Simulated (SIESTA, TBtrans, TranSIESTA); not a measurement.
# Transport through 2 layers of 1T-ZrSe2 between Ca(111) leads, the lead typed as fcc, part 2 of 4

Aim: how much does the transmission of 2 layers of 1T-ZrSe2 between Ca(111) leads, the lead typed as fcc hang on the level of theory, and what does each level cost? The current runs along the third cell vector; the first and last atoms are layers of the leads.

SIESTA 5.4.2, TranSIESTA 5.4.2 and TBtrans 5.4.2; PBE, numerical atomic orbitals (DZP), PseudoDojo norm-conserving files converted to PSML; other levels are named step by step (the session's first sound run).

So far. Step 2 (The electrode): SIESTA lists orbital radii in bohr. The longest on the lead's atoms, 8.41 bohr, is 4.45 Å, so two such orbitals overlap up to 8.90 Å; the nearest atoms of layers two apart are 12.95 Å apart. The projectors of the pseudopotentials let the Hamiltonian reach a little farther than the overlap.

## 3. Self-consistent junction, 0 V, case PBE, DZP

This step: PBE, numerical atomic orbitals (DZP), PseudoDojo norm-conserving files converted to PSML; open system by non-equilibrium Green functions (TranSIESTA 5.4.2).

The scattering region is made self-consistent with the leads attached; the density comes from a contour in the complex plane, and the charge is free to flow in or out.

Contents of DEV.fdf:

```
SystemLabel DEV
NumberOfAtoms 18
NumberOfSpecies 3
%block ChemicalSpeciesLabel
  1 20 Ca
  2 34 Se
  3 40 Zr
%endblock ChemicalSpeciesLabel
LatticeConstant 1.0 Ang
%block LatticeVectors
  3.903229 0.000000 0.000000
  1.951615 3.380296 0.000000
  0.000000 0.000000 49.016708
%endblock LatticeVectors
AtomicCoordinatesFormat Ang
%block AtomicCoordinatesAndAtomicSpecies
  0.000000 0.000000 1.593487 1
  1.951615 1.126765 4.780460 1
  3.903229 2.253531 7.967434 1
  0.000000 0.000000 11.154407 1
  1.951615 1.126765 14.341381 1
  3.903229 2.253531 17.528354 1
  0.000000 0.000000 19.828354 2
  1.951615 1.126765 21.418354 3
  3.903229 2.253531 23.008354 2
  0.000000 0.000000 26.008354 2
  1.951615 1.126765 27.598354 3
  3.903229 2.253531 29.188354 2
  0.000000 0.000000 31.488354 1
  1.951615 1.126765 34.675328 1
  3.903229 2.253531 37.862301 1
  0.000000 0.000000 41.049275 1
  1.951615 1.126765 44.236248 1
  3.903229 2.253531 47.423222 1
%endblock AtomicCoordinatesAndAtomicSpecies
XC.Functional GGA
XC.Authors PBE
PAO.BasisSize DZP
PAO.EnergyShift 0.01 Ry
PAO.SplitNorm 0.15
Mesh.Cutoff 300 Ry
ElectronicTemperature 300 K
Spin non-polarized
MaxSCFIterations 200
SCF.MustConverge true
SCF.DM.Tolerance 0.002
SCF.H.Tolerance 0.03 eV
TS.SCF.DM.Tolerance 0.0001
TS.SCF.H.Tolerance 2.205e-04 Ry
SCF.Mixer.Method Pulay
SCF.Mixer.Weight 0.05
SCF.Mixer.History 10
WriteMullikenPop 1
%block kgrid.MonkhorstPack
  8 0 0 0.0
  0 8 0 0.0
  0 0 2 0.0
%endblock kgrid.MonkhorstPack
%block TS.Elecs
  Left
  Right
%endblock TS.Elecs
%block TS.Elec.Left
  HS ELEC.TSHS
  DM-init bulk
  chemical-potential Left
  semi-inf-direction -A3
  electrode-position 1
  bulk true
  Eta 0.0001 eV
  Out-of-core true
  tbt.Out-of-core false
%endblock TS.Elec.Left
%block TS.Elec.Right
  HS ELEC.TSHS
  DM-init bulk
  chemical-potential Right
  semi-inf-direction +A3
  electrode-position end -1
  bulk true
  Eta 0.0001 eV
  Out-of-core true
  tbt.Out-of-core false
%endblock TS.Elec.Right
%block TS.ChemPots
  Left
  Right
%endblock TS.ChemPots
%block TS.ChemPot.Left
  mu V/2
  contour.eq
    begin
      C-Left
      T-Left
    end
%endblock TS.ChemPot.Left
%block TS.Contour.C-Left
  part circle
  from -70.0 eV + V/2 to -10 kT + V/2
  points 40
  method g-legendre
%endblock TS.Contour.C-Left
%block TS.Contour.T-Left
  part tail
  from prev to inf
  points 10
  method g-fermi
%endblock TS.Contour.T-Left
%block TS.ChemPot.Right
  mu -V/2
  contour.eq
    begin
      C-Right
      T-Right
    end
%endblock TS.ChemPot.Right
%block TS.Contour.C-Right
  part circle
  from -70.0 eV - V/2 to -10 kT - V/2
  points 40
  method g-legendre
%endblock TS.Contour.C-Right
%block TS.Contour.T-Right
  part tail
  from prev to inf
  points 10
  method g-fermi
%endblock TS.Contour.T-Right
TS.Elecs.Neglect.Principal true
TS.Contours.Eq.Pole 2.5 eV
%block TS.Contours.nEq
  neq
%endblock TS.Contours.nEq
%block TS.Contour.nEq.neq
  part line
  from -|V|/2 - 5 kT to |V|/2 + 5 kT
  delta 0.02 eV
  method mid-rule
%endblock TS.Contour.nEq.neq
Diag.ParallelOverK true
SaveElectrostaticPotential true
DM.UseSaveDM true
SolutionMethod transiesta
TS.Voltage 0 eV
TS.SCF.dQ.Converge false
TS.Contours.nEq.Eta 0.005 eV
```

Launch:

```bash
$ OMP_NUM_THREADS=1 mpirun -n 4 siesta DEV.fdf > dzp.scf0.out
```

What it wrote:

```text
[set-up: chosen lines alone; mixer, timer, moment and ruler lines and repeats of a warning are left out throughout]
                           *  WELCOME TO SIESTA  *
reinit: Reading from file DEV.fdf
reinit: System Label: DEV
Semicore shell(s) with  8 electrons included in the valence for Ca
Semicore shell(s) with 10 electrons included in the valence for Se
Semicore shell(s) with  8 electrons included in the valence for Zr
# WARNING: This information might be incomplete!
siesta: System type = bulk
initatomlists: Number of atoms, orbitals, and projectors:     18   218   324
redata: Spin configuration                          = none
redata: Mesh Cutoff                                 =   300.0000 Ry
redata: Max. number of SCF Iter                     =      200
Total number of electrons:   208.000000
siesta: k-grid: Number of k-points = 77
Electrode: Left has very few k-points in the semi-infinite direction, at least 20 is recommended.
ts: Voltage                                         =    0.0000 Volts
ts: Electronic temperature                          =  300.000000 K
ts: Solution method                                 =    BTD
ts:           >> Electrodes <<
ts: >> Left
ts:   Semi-infinite direction for electrode         = negative wrt. E3
ts:   Chemical shift                                =    0.000000 eV
ts:   Electronic temperature                        =  300.000000 K
ts:   Bulk H, S in electrode region                 =    T
ts: >> Right
ts:   Semi-infinite direction for electrode         = positive wrt. E3
ts:   Chemical shift                                =    0.000000 eV
ts:   Electronic temperature                        =  300.000000 K
ts:   Bulk H, S in electrode region                 =    T
ts:            >> Residual contour <<
ts:    Number of poles                              =   16
ts:          >> Equilibrium contour <<
 Left principal cell is perfect!
 Right principal cell is perfect!
Attempting to read DM, EDM from TSDE file... Failed...
Attempting to read DM from file... Failed...
transiesta: Initialization run using siesta
InitMesh: MESH = 36 x 36 x 512 = 663552
InitMesh: Mesh cutoff (required, used) =   300.000   301.546 Ry
[...]
iscf     Eharris(eV)        E_KS(eV)     FreeEng(eV)     dDmax    Ef(eV) dHmax(eV)
   scf:    1   -28522.223972   -28565.503561   -28565.521392  1.567319 -2.931821 46.143892
   scf:    2   -26254.153429   -27846.688481   -27846.706699  0.925671 -4.070733442.438967
   scf:    3   -28600.661213   -28574.326362   -28574.343985  0.830617 -3.044420 11.625832
   scf:    4   -28575.393349   -28575.513595   -28575.532897  0.057082 -3.078016 11.862952
   scf:    5   -28577.403561   -28577.003741   -28577.023289  0.119687 -3.123602  3.278918
   scf:    6   -28577.442870   -28577.245009   -28577.264724  0.019980 -3.165262  2.081681
   scf:    7   -28577.749296   -28577.541237   -28577.561391  0.053646 -3.246878  2.578505
   scf:    8   -28576.387888   -28577.232706   -28577.252791  0.040493 -3.354631 11.225734
   scf:    9   -28577.692035   -28577.498923   -28577.518966  0.021212 -3.375505  7.582529
   scf:   10   -28576.497103   -28577.462902   -28577.484222  0.070196 -3.449359  8.075320
   scf:   11   -28574.325577   -28576.899754   -28576.921164  0.041564 -3.425817 14.840902
   scf:   12   -28574.613505   -28577.141445   -28577.162184  0.067056 -3.492163 11.557651
   scf:   13   -28577.945519   -28577.699700   -28577.720213  0.025167 -3.489829  2.812275
   scf:   14   -28577.744680   -28577.748470   -28577.769138  0.013477 -3.480314  0.382079
   scf:   15   -28577.749062   -28577.749597   -28577.770169  0.005097 -3.489308  0.250812
   scf:   16   -28577.750144   -28577.749981   -28577.770507  0.001411 -3.489761  0.032124
   scf:   17   -28577.750206   -28577.750109   -28577.770627  0.001226 -3.492238  0.055440
   scf:   18   -28577.750248   -28577.750194   -28577.770735  0.001179 -3.494028  0.061598
   scf:   19   -28577.750206   -28577.750205   -28577.770768  0.000717 -3.495386  0.040272
   scf:   20   -28577.750203   -28577.750205   -28577.770769  0.000100 -3.495600  0.044073
   scf:   21   -28577.750209   -28577.750207   -28577.770774  0.000126 -3.496180  0.043131
   scf:   22   -28577.750217   -28577.750213   -28577.770787  0.000193 -3.496637  0.023999
SCF Convergence by DM+H criterion
max |DM_out - DM_in|         :     0.0001926043
max |H_out - H_in|      (eV) :     0.0239986015
SCF cycle converged after 22 iterations
[...]
*  WELCOME TO TRANSIESTA  *
[...]
transiesta: Initializing bulk DM in electrodes.
[...]
transiesta: Charge distribution, target =    208.00000
Total charge                  [Q]  :    207.96175
Device                        [D]  :    147.82975
Left                          [E1] :    29.77699
Left                 / device [C1] :     0.17751
Right                         [E2] :    29.77699
Right                / device [C2] :     0.17750
Other                         [O]  :      0.22301
Excess charge                [dQ]  : -3.82524E-02
ts-q:         D        E1        C1        E2        C2         dQ
ts-q:   147.963    29.777     0.238    29.777     0.235  0.213E+00
[...]
iscf     Eharris(eV)        E_KS(eV)     FreeEng(eV)     dDmax    Ef(eV) dHmax(eV)
ts-scf:    1   -31238.512916   -31237.917605   -31237.917605  0.029187 -3.496637  4.893008
ts-q:   146.599    29.777     0.044    29.777     0.074 -0.151E+01
ts-scf:    2   -31154.160578   -31222.317898   -31222.317898  0.204789 -3.496637 48.012346
ts-q:   147.814    29.777     0.186    29.777     0.184 -0.381E-01
ts-scf:    3   -31241.250651   -31236.669187   -31236.669187  0.179941 -3.496637  2.300527
ts-q:   147.816    29.777     0.204    29.777     0.207  0.395E-02
ts-scf:    4   -31237.381392   -31237.043165   -31237.043165  0.010559 -3.496637  0.317091
ts-q:   147.814    29.777     0.206    29.777     0.205  0.244E-02
ts-scf:    5   -31237.033828   -31237.039373   -31237.039373  0.001745 -3.496637  0.179646
ts-q:   147.811    29.777     0.205    29.777     0.205 -0.187E-02
ts-scf:    6   -31237.000616   -31237.020756   -31237.020756  0.001381 -3.496637  0.098294
ts-q:   147.808    29.777     0.204    29.777     0.204 -0.739E-02
ts-scf:    7   -31236.959489   -31236.991106   -31236.991106  0.001342 -3.496637  0.058824
ts-q:   147.808    29.777     0.204    29.777     0.204 -0.659E-02
ts-scf:    8   -31237.001469   -31236.996168   -31236.996168  0.000336 -3.496637  0.034976
ts-q:   147.814    29.777     0.211    29.777     0.209  0.114E-01
ts-scf:    9   -31237.230948   -31237.111804   -31237.111804  0.006037 -3.496637  0.290291
ts-q:   147.808    29.777     0.208    29.777     0.208  0.685E-03
ts-scf:   10   -31236.995447   -31237.055694   -31237.055694  0.003217 -3.496637  0.076646
ts-q:   147.805    29.777     0.206    29.777     0.206 -0.683E-02
ts-scf:   11   -31236.964337   -31237.011348   -31237.011348  0.002269 -3.496637  0.085222
ts-q:   147.807    29.777     0.206    29.777     0.206 -0.341E-02
ts-scf:   12   -31237.040951   -31237.025694   -31237.025694  0.000959 -3.496637  0.007947
ts-q:   147.807    29.777     0.206    29.777     0.206 -0.347E-02
ts-scf:   13   -31237.026361   -31237.026037   -31237.026037  0.000055 -3.496637  0.001929
SCF Convergence by DM+H criterion
max |DM_out - DM_in|         :     0.0000549180
max |H_out - H_in|      (eV) :     0.0019288211
     Q(TS) - Q(dev)          :    -0.0034695954
SCF cycle converged after 13 iterations
[...]
siesta: E_KS(eV) =           -28577.7944
[...]
Max    1.038040    constrained
[...]
Max    1.038040    constrained
[...]
transiesta: Charge distribution, target =    208.00000
Total charge                  [Q]  :    207.99653
Device                        [D]  :    147.80683
Left                          [E1] :    29.77699
Left                 / device [C1] :     0.20636
Right                         [E2] :    29.77699
Right                / device [C2] :     0.20635
Other                         [O]  :      0.22301
Excess charge                [dQ]  : -3.46960E-03
[...]
siesta: Final energy (eV):
siesta:  Band Struct. =   -6235.910692
siesta:       Kinetic =   13573.700054
siesta:       Hartree =   53091.827352
siesta:         Edftu =       0.000000
siesta:       Eso     =       0.000000
siesta:    Ext. field =       0.000000
siesta:         Exch. =   -5212.442656
siesta:         Corr. =    -335.948957
siesta:     Bulk bias =       0.000000
siesta:   Exch.-corr. =   -5548.391612
siesta:  Ion-electron = -121461.121605
siesta:       Ion-ion =   31766.191385
siesta:       Ekinion =       0.000000
siesta: D3 dispersion =       0.000000
siesta:         Total =  -28577.794426
ts:         E-dN  =       0.000000
ts:     Band Stru =   -4597.219545
ts:       Kinetic =   11458.062814
ts:      Ion-elec = -122004.715976
ts:         Total =  -31237.026037
siesta:         Fermi =      -3.496637
siesta: Atomic forces (eV/Ang):
siesta:      1   -0.000000    0.000000    0.000347
siesta:      2   -0.000000    0.000000    0.044045
siesta:      3    0.000003    0.000001    0.004639
siesta:      4   -0.000001   -0.000000   -0.001948
siesta:      5    0.000001    0.000001    0.058521
siesta:      6    0.000020    0.000011    0.562228
siesta:      7    0.000150    0.000084   -1.003941
siesta:      8    0.000084    0.000054    1.038008
siesta:      9   -0.000259   -0.000154   -0.268624
siesta:     10    0.000264    0.000150    0.268612
siesta:     11   -0.000091   -0.000047   -1.038040
siesta:     12   -0.000146   -0.000088    1.003987
siesta:     13   -0.000020   -0.000011   -0.562231
siesta:     14   -0.000001   -0.000000   -0.058515
siesta:     15    0.000001    0.000000    0.001933
siesta:     16   -0.000002   -0.000001   -0.004627
siesta:     17   -0.000000    0.000000   -0.044044
siesta:     18    0.000000   -0.000000   -0.000350
siesta: ----------------------------------------
siesta:    Tot    0.000001   -0.000001    0.000000
[...]
WARNING: BASIS_ENTHALPY and BASIS_HARRIS_ENTHALPY files are deprecated. They will be removed in future releases.
[...]
Mulliken Atomic Populations:
Atom #   charge [q] valence [e]  Species
     1     0.000008    9.999992  Ca
     2    -0.000435   10.000435  Ca
     3     0.008753    9.991247  Ca
     4    -0.001623   10.001623  Ca
     5     0.017691    9.982309  Ca
     6     0.130499    9.869501  Ca
     7    -0.079624   16.079624  Se
     8    -0.170205   12.170205  Zr
     9     0.096672   15.903328  Se
    10     0.096672   15.903328  Se
    11    -0.170203   12.170203  Zr
    12    -0.079628   16.079628  Se
    13     0.130498    9.869502  Ca
    14     0.017696    9.982304  Ca
    15    -0.001630   10.001630  Ca
    16     0.008755    9.991245  Ca
    17    -0.000435   10.000435  Ca
    18     0.000008    9.999992  Ca
--------------------
 Total     0.003470
[...]
Job completed
Job completed
```

The job ended after 2 min (4 MPI ranks of Intel Xeon at 2.70GHz, shared host; peak memory 1 GiB).

Numbers from this step:

```yaml
orbitals: 218
excess_charge_of_the_open_region: -0.00347 e
```

The open region is not held to a fixed charge; it ends 0.0035 electron under neutrality, which is small. The largest force on an atom between the electrode layers and over 3 Å from them is 1.0 eV/Å, so this geometry lies well off its minimum at this level.

## 4. T(E) at 0 V, case PBE, DZP

This step: PBE, numerical atomic orbitals (DZP), PseudoDojo norm-conserving files converted to PSML; open system by non-equilibrium Green functions (TBtrans 5.4.2).

With the Hamiltonian fixed, the transmission follows on an energy grid along the real axis; no further self-consistency is needed.

Contents of TBT.fdf:

```
TS.Voltage 0 eV
%block TBT.k
  14 0 0 0.0
  0 14 0 0.0
  0 0 1 0.0
%endblock TBT.k
%block TBT.Contour.line
  from -1.02 eV to 1.02 eV
  delta 0.04 eV
  method mid-rule
%endblock TBT.Contour.line
TBT.T.Bulk true
TBT.DOS.Gf true
TBT.T.Eig 0
TBT.Elecs.Eta 0.0001 eV
%include DEV.fdf
```

Launch:

```bash
$ OMP_NUM_THREADS=1 mpirun -n 4 tbtrans TBT.fdf > dzp.tbt0.out
```

What it wrote:

```text
[set-up: chosen lines alone; mixer, timer, moment and ruler lines and repeats of a warning are left out throughout]
                           *  WELCOME TO TBtrans  *
reinit: Reading from file TBT.fdf
reinit: System Label: DEV
tbt: Number of transport k-points = 100
tbt: Electronic temperature (reference)             =  300.0000 K
tbt: No applied bias
tbt:           >> Electrodes <<
tbt: >> Left
tbt:   Chemical shift                               =    0.000000 eV
tbt:   Electronic temperature                       =  300.000000 K
tbt:   Electrode self-energy imaginary Eta          =  0.1000E-03 eV
tbt: >> Right
tbt:   Chemical shift                               =    0.000000 eV
tbt:   Electronic temperature                       =  300.000000 K
tbt:   Electrode self-energy imaginary Eta          =  0.1000E-03 eV
ts:              >> TBtrans contour <<
 Left principal cell is perfect!
 Right principal cell is perfect!
Region (12): [A]-device
  [ 4 -- 15 ]
  [ 1 -- 3 ]
  [ 4 -- 5 ]
  [ 16 -- 18 ]
  [ 14 -- 15 ]
Region (5): [TRI] device region
tbt: [memory] sum of electrode and sparse: 2.394 MB
tbt: Estimated file size of DEV.TBT.nc: 4.307 MB
[...]
Currents (ensure entire Fermi function window):
Left -> Right, V [V] / I [A]:  0.00000     V /  0.00000     A
Left -> Right, V [V] / P [W]:  0.00000     V /  0.00000     W
```

Elapsed: 15 s, on 4 MPI ranks; peak memory 0.18 GiB.

Numbers from this step:

* transmission at the Fermi level: 0.1783
* open channels of the lead: 1.198
* conductance: 0.1501 G₀
* conductance per area: 8.81e13 S/m²

One spin. The transmission by energy, zero at the Fermi level:

```tsv
energy (eV)	transmission
-1.000	0.00671
-0.920	0.00345
-0.800	0.00512
-0.720	0.00797
-0.600	0.0234
-0.520	0.0582
-0.440	0.0651
-0.320	0.130
-0.240	0.109
-0.160	0.113
-0.040	0.123
0.000	0.178
0.040	0.145
0.120	0.214
0.160	0.169
0.240	0.153
0.320	0.0698
0.440	0.155
0.480	0.199
0.520	0.0592
0.600	0.0719
0.720	0.129
0.800	0.117
0.920	0.251
1.000	0.200
```

At the mean Fermi level; k in fractions of b1, b2. Transmission by k, the first 40 of 100 rows:

```tsv
k1	k2	weight	t
-0.4286	2.29e-17	0.0102	6.94e-5
-0.3571	9.60e-18	0.0102	7.93e-4
-0.2857	1.05e-17	0.0102	3.33e-9
-0.2143	1.15e-17	0.0102	0.7314
-0.1429	5.26e-18	0.0102	0.009358
-0.07143	2.63e-18	0.0102	0.05077
0	0	0.005102	0.07214
0.5	-1.49e-17	0.005102	1.22e-5
-0.4286	0.07143	0.0102	0.004104
-0.3571	0.07143	0.0102	0.00804
-0.2857	0.07143	0.0102	0.9838
-0.2143	0.07143	0.0102	0.002593
-0.1429	0.07143	0.0102	0.003681
-0.07143	0.07143	0.0102	0.01992
0	0.07143	0.0102	0.05077
0.07143	0.07143	0.0102	0.05077
0.1429	0.07143	0.0102	0.01992
0.2143	0.07143	0.0102	0.00368
0.2857	0.07143	0.0102	0.002565
0.3571	0.07143	0.0102	0.9838
0.4286	0.07143	0.0102	0.008037
0.5	0.07143	0.0102	0.004103
-0.4286	0.1429	0.0102	0.9928
-0.3571	0.1429	0.0102	0.9609
-0.2857	0.1429	0.0102	0.02672
-0.2143	0.1429	0.0102	1.81e-4
-0.1429	0.1429	0.0102	0.004792
-0.07143	0.1429	0.0102	0.003681
0	0.1429	0.0102	0.00936
0.07143	0.1429	0.0102	0.01992
0.1429	0.1429	0.0102	0.009355
0.2143	0.1429	0.0102	0.003681
0.2857	0.1429	0.0102	0.004792
0.3571	0.1429	0.0102	1.81e-4
0.4286	0.1429	0.0102	0.0267
0.5	0.1429	0.0102	0.9609
-0.4286	0.2143	0.0102	0.009677
-0.3571	0.2143	0.0102	0.009678
-0.2857	0.2143	0.0102	7.27e-4
-0.2143	0.2143	0.0102	1.60e-4
```

Mulliken DOS an atom, one spin over height of the atomic layer and energy from the Fermi level.

Ten even steps from '_' (0.02 states/eV) to '@' (1.10 states/eV), each cell a mean:
```
--::::__##____##__::::--
--::::__**____**__::::--
----::__++____++__::----
----::__**____**__::----
--::::__==____==__::::--
::--::..%%____%%..::--::
::::::..@@....@@..::::::
--::::__##____##__::::--
--::::__@@____@@__::::--
::::::__##____##__::::::
::::::__++____++__::::::
::--::__==____==__::--::
----::__++....++__::----
--::::__==____==__::::--
----::__--____--__::----
--::::__::____::__::::--
::::..__..____..__..::::
::::..____________..::::
::::::____________::::::
::::..____________..::::
::::..____________..::::
::::..____________..::::
```
Columns: height of the atomic layer (Å) from 11.2 to 37.9 (not evenly spaced); rows upwards: energy from the Fermi level (eV) from -1 to 1.

One spin. Table of open channels of the lead by energy, zero at the Fermi level:

```tsv
energy (eV)	open channels of the lead
-1.000	0.994
-0.920	0.984
-0.800	0.955
-0.720	1.05
-0.600	1.14
-0.520	1.08
-0.440	1.11
-0.320	1.08
-0.240	1.11
-0.160	1.17
-0.040	1.20
0.000	1.20
0.040	1.26
0.160	1.12
0.240	1.12
0.320	1.06
0.440	1.15
0.520	0.984
0.600	1.11
0.720	1.35
0.800	1.29
0.920	1.41
1.000	1.29
```

One spin; device region. The density of states, device by energy, zero at the Fermi level; read off at these points:

```tsv
energy (eV)	density of states, device (states/eV)
-1.000	1.70
-0.920	1.58
-0.880	1.56
-0.800	1.67
-0.720	1.72
-0.640	1.73
-0.600	1.88
-0.520	2.25
-0.440	2.52
-0.360	2.96
-0.320	3.14
-0.240	2.89
-0.160	3.53
-0.120	3.88
-0.040	3.04
0.000	4.00
0.040	3.14
0.120	3.58
0.160	3.91
0.240	5.26
0.320	3.45
0.360	4.64
0.440	4.74
0.480	7.02
0.520	2.65
0.600	2.92
0.640	3.59
0.680	4.08
0.720	3.91
0.800	3.18
0.880	3.72
0.920	4.55
1.000	3.77
```

The conductance is 0.150 G0. That is a thermal mean; T at the Fermi level itself gives 0.178 G0, and T(E) is not smooth near it. By hand: With G0 = 2e²/h = 77.48 µS, G = 0.150 × 77.48 µS = 11.6 µS, a resistance of 86.0 kΩ a cell. Per area that is a resistance of 0.0113 Ω µm², or 9.93 fΩ m² once the contact resistance of the lead's 1.206 channels (thermal mean) is taken off.

(Part 2 of 4 ends here.)

[Logs are printed without paths, hosts, clocks, repeated set-up lines and the standing remarks that a program may print on its own settings, such as how far it seeks lower states.]

[Hosts, paths, dates, database ids (printed as entryN), source tags and the programs' standing remarks are cut or masked in the printed files.]

[The hand estimate by Mott's formula is printed only where it lies within 25 % of the full integral.]
